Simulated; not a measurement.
# A ladder of settings on liquid (Cs,Li)F at 900 K (112 atoms), part 4 of 4

Aim: see how far forces, energy, pressure and gap of liquid (Cs,Li)F at 900 K (112 atoms) move when the settings change, and what each change costs. A setting counts as converged where the r.m.s. difference of forces stays under 1 % of the r.m.s. force.

Kohn-Sham DFT, PBE, PAW (set soft_2), plane waves.

The cell: 22 Cs, 34 Li and 56 F. The starting topology of bonds comes from the classical model. The ion parameters were fitted for water, not for melts. Only the Γ point is sampled, in a cell whose shortest periodic width is 13 Å. No spin–orbit coupling is included.

So far. Step 7 (Cutoff 300 eV): Forces differ from the reference by 13 meV/Å r.m.s., 3.4 % of their size, over a tolerance of 1 %; the energy by +328 meV/atom. The setting is coarser than the default on purpose. Step 8 (Charge -1 (smearing 0.025 eV, spin polarised)): Forces differ from the reference by 24 meV/Å r.m.s., 6.0 % of their size. It took 1.6 times the reference's time (shared host, so rough).

## Step 10: What the reference run shows (continued)

Electrostatic potential energy in the ac plane at fractional y = 0.516, with atoms of Cs and Li and F within 0.2 Å of it. With pseudopotentials it is smooth inside the atoms' cores, unlike the true potential.

Ten even steps from '0' (-27 eV) to '9' (8 eV), each cell a mean:
```
9998999999999999999999999999999999999
9888899999999999888999999999999999999
9888899999999999888888899999999999999
9999999999999999887778889999999999999
9999999999999999988778899999999999999
9999999999411599988888899999999998889
8999988888200399999999999999999875567
7899863368866899999999999999998521124
6899840038999999998799998899997312222
7999976578999999950028874368998522213
9974479999999999960028840037898865457
9920029999999999998899875468999988889
9973379999999998889999999889999999999
9999999999999987557899997102999877899
9999999999548987557899996001897412689
9999999999768998888999999879997301689
9999999999999999999999999999998777889
9999999999999999999999888888999999999
9999999999999999999998876778999987899
9999998999965999999998877778999920289
9999887789711799999999988888999963599
9999863258988999999975699999999999999
9999874468999999999810059999999999999
9999988889999999999941289999999999999
```
Columns run along a (13.2 Å; values clipped at the 3rd and 97th percentile), rows up along c (13.2 Å). Atoms in or near the plane, at fractional coordinates: Cs at (0.92, 0.64), Li at (0.88, 0.36), Li at (0.18, 0.65), Li at (0.67, 0.56), F at (0.58, 0.05), F at (0.51, 0.58), F at (0.10, 0.51), F at (0.70, 0.41), F at (0.32, 0.73).

Mean Löwdin charges: Cs +0.94, F -0.76, Li +0.78 e (they miss 0.67 % of the electrons, so they add up to more than the cell's charge).

## Step 11: Structure statistics

These statistics describe the geometry on which the runs were made.

Density 3.08 g/cm³, 20.31 Å³ an atom.

g(r), total and by pair (bins of 0.2 Å):

| r (Å) | total | F-F | F-Li | F-Cs | Li-Li | Li-Cs | Cs-Cs |
| --- | --- | --- | --- | --- | --- | --- | --- |
| 1.80 | 0.13 | 0.00 | 0.41 | 0.00 | 0.00 | 0.00 | 0.00 |
| 2.00 | 2.31 | 0.00 | 7.61 | 0.00 | 0.00 | 0.00 | 0.00 |
| 2.20 | 1.44 | 0.00 | 4.76 | 0.00 | 0.00 | 0.00 | 0.00 |
| 2.40 | 0.51 | 0.00 | 1.58 | 0.00 | 0.28 | 0.00 | 0.00 |
| 2.60 | 0.65 | 0.16 | 0.77 | 1.06 | 1.86 | 0.00 | 0.00 |
| 2.80 | 1.04 | 0.58 | 0.30 | 3.31 | 1.57 | 0.00 | 0.00 |
| 3.00 | 1.35 | 1.98 | 0.16 | 2.47 | 2.61 | 0.66 | 0.00 |
| 3.20 | 1.17 | 2.19 | 0.14 | 1.95 | 1.52 | 0.45 | 0.00 |
| 3.40 | 1.05 | 1.89 | 0.25 | 1.28 | 1.07 | 1.16 | 0.34 |
| 3.60 | 1.14 | 1.73 | 0.26 | 0.73 | 1.22 | 2.25 | 2.59 |
| 3.80 | 0.90 | 0.99 | 0.49 | 0.41 | 1.42 | 2.10 | 1.05 |
| 4.00 | 0.96 | 0.86 | 0.91 | 0.51 | 1.37 | 1.75 | 0.69 |
| 4.20 | 1.12 | 0.85 | 1.12 | 0.62 | 1.07 | 1.99 | 2.77 |
| 4.40 | 0.98 | 0.84 | 1.32 | 0.69 | 0.73 | 0.93 | 1.35 |
| 4.60 | 0.80 | 0.39 | 1.23 | 0.70 | 0.37 | 0.96 | 1.25 |
| 4.80 | 0.94 | 0.95 | 1.34 | 0.51 | 0.54 | 0.95 | 0.98 |
| 5.00 | 0.89 | 0.74 | 1.21 | 1.03 | 0.50 | 0.48 | 0.88 |
| 5.20 | 0.99 | 0.68 | 1.07 | 1.42 | 0.81 | 0.85 | 0.97 |
| 5.40 | 0.93 | 0.89 | 0.88 | 1.26 | 0.43 | 1.00 | 0.90 |
| 5.60 | 1.07 | 1.04 | 0.94 | 1.60 | 0.75 | 0.82 | 1.20 |
| 5.80 | 0.97 | 1.08 | 0.86 | 1.32 | 0.75 | 0.83 | 0.33 |
| 6.00 | 1.20 | 1.35 | 1.12 | 1.30 | 1.34 | 0.77 | 1.25 |
| 6.20 | 1.04 | 1.40 | 0.76 | 1.01 | 1.30 | 0.95 | 0.68 |
| 6.40 | 0.99 | 1.00 | 1.01 | 0.77 | 1.07 | 1.21 | 0.91 |

Bonds by pair of elements; cutoffs follow the first minimum of g(r), held within bounds set by covalent radii, and pairs that aren't listed don't count as bonded:

| pair A-B | cutoff (Å) | bonds | mean length (Å) | spread (Å) | shortest (Å) | B about A | A about B |
| --- | --- | --- | --- | --- | --- | --- | --- |
| F-Li | 2.46 | 132 | 2.12 | 0.137 | 1.84 | 2.36 | 3.88 |
| F-Cs | 3.58 | 126 | 3.03 | 0.255 | 2.58 | 2.25 | 5.73 |

The cutoffs for F-Li and F-Cs fall short of the minimum of g(r), so counts run low and odd coordinations can be artefacts.

How many atoms have how many bonded neighbours:

| element | mean | 3 | 4 | 5 | 6 | 7 | 8 |
| --- | --- | --- | --- | --- | --- | --- | --- |
| Cs | 5.73 | 0 | 1 | 10 | 6 | 4 | 1 |
| F | 4.61 | 6 | 17 | 26 | 7 | 0 | 0 |
| Li | 3.88 | 12 | 14 | 8 | 0 | 0 | 0 |

For some of the pairs, g(r) has its first main peak near 3.2 Å (F-F), 2.1 Å (F-Li) and 2.8 Å (F-Cs).

Local excerpt of 13 atoms (numbers count through the whole input) about F103, which bears the longest force; x, y, z are measured from there.

| atom | x | y | z | distance (Å) | bonds | Löwdin charge (e) | Fx | Fy | Fz (eV/Å) |
| --- | --- | --- | --- | --- | --- | --- | --- | --- | --- |
| F103 | 0.00 | 0.00 | 0.00 | 0.00 | 5 | -0.74 | 1.51 | 0.23 | -0.50 |
| Li40 | 1.11 | 0.23 | -1.91 | 2.22 | 4 | 0.79 | 0.02 | -0.22 | -0.46 |
| Li44 | 2.08 | 0.67 | 0.55 | 2.26 | 5 | 0.79 | 0.04 | -0.10 | 0.42 |
| Li37 | 1.39 | -1.77 | 0.30 | 2.27 | 5 | 0.78 | -0.07 | 0.17 | 0.35 |
| Li36 | -0.26 | 1.29 | 1.86 | 2.28 | 5 | 0.77 | -0.32 | -0.45 | -0.16 |
| Cs4 | -2.49 | -0.87 | 0.05 | 2.64 | 5 | 0.93 | -0.49 | -0.53 | 0.18 |
| F110 | 1.17 | -0.71 | 2.36 | 2.73 | 4 | -0.74 | -0.15 | -0.34 | 0.35 |
| F109 | -2.03 | 2.01 | 0.55 | 2.91 | 6 | -0.76 | -0.28 | 0.19 | 0.39 |
| F75 | 1.76 | -1.70 | -1.99 | 3.15 | 5 | -0.75 | 0.29 | 0.01 | 0.29 |
| F74 | 2.71 | 1.10 | -1.37 | 3.23 | 3 | -0.75 | 0.03 | -0.07 | 0.33 |
| F58 | 1.55 | 2.17 | 1.98 | 3.32 | 5 | -0.75 | -0.73 | 0.03 | -0.01 |
| F108 | -1.76 | 0.05 | 2.99 | 3.47 | 6 | -0.75 | 0.33 | 0.11 | -0.04 |
| F100 | 3.24 | -1.11 | 0.63 | 3.48 | 5 | -0.75 | -0.40 | -0.13 | -0.65 |

The column of bonds counts only the pairs F-Li within 2.46 Å, F-Cs within 3.58 Å; other neighbours, such as metal atoms beside each other in a compound, aren't counted, and periodic images can show an atom twice.

## Step 12: Summary of results

```
free energy per atom                             : -1581.4564 eV/atom
pressure                                         : -1.974 GPa
r.m.s. force component                           : 0.3988 eV/Å
gap (highest filled to lowest empty level) : 4.692 eV
wall time of the 7 DFT runs                      : 3.9 min
```

What this shows: No finished run tests a higher cutoff or a denser k-mesh on its own, so convergence there is open. Of the numerical variants, support functions low (0.15 %) stays within 1 % of the reference; cutoff 300 eV (3.4 %) lies over 1 %. Among the changes of functional, dispersion, potentials or spin set against this reference, functional BLYP moves the forces most, by 36 meV/Å r.m.s. (9.0 %). At 112 atoms the run with support functions low takes roughly 9.8 times the time of plane waves (whose run also made extra analyses, so the like-for-like ratio is larger), in 16 SCF cycles against 9. Differences between support functions and plane waves include what basis error the plane-wave run still has.

Between filled and empty levels lie 4.69 eV (at Γ alone); a semilocal functional tends to put such gaps too low. In a disordered cell it changes from sample to sample and from frame to frame.

What to keep in mind: In the spin-polarised runs the search for a state of lower energy was switched off. The force components of 0.40 eV/Å r.m.s. reflect the temperature of the frame as well as the gap between the generating potential and DFT. The pressure of -2.0 GPa is that of one thermal frame, in which the classical model's bond lengths enter as well as the volume, without the kinetic term. Charged cells carry a uniform neutralising background, with no correction for images.

Wall times in the study that this comes from, which may hold more runs than are used here (Cs11Li17F28, 112 atoms, k-mesh 1×1×1), all on 8 threads of Intel Xeon Platinum 8488C (Sapphire Rapids), shared host:

| run | level | charge | cutoff | wall time |
| --- | --- | --- | --- | --- |
| SCF and DOS | PBE | 0 | 420 eV | 14 s |
| SCF and DOS | BLYP | 0 | 420 eV | 12 s |
| SCF and DOS | PBE+D3(BJ) | 0 | 420 eV | 13 s |
| SCF and DOS | r2SCAN | 0 | 500 eV | 30 s |
| SCF and DOS | PBE, low-accuracy support functions | 0 | 420 eV | 2.2 min |
| SCF and DOS (altered settings) | PBE | 0 | 300 eV | 9.3 s |
| SCF and DOS | PBE, spin-polarised | -1 | 420 eV | 22 s |

[Logs are printed without paths, hosts, clocks, repeated set-up lines and the standing remarks that a program may print on its own settings, such as how far it seeks lower states.]

[Hosts, paths, dates, database ids (printed as entryN), source tags and the programs' standing remarks are cut or masked in the printed files.]
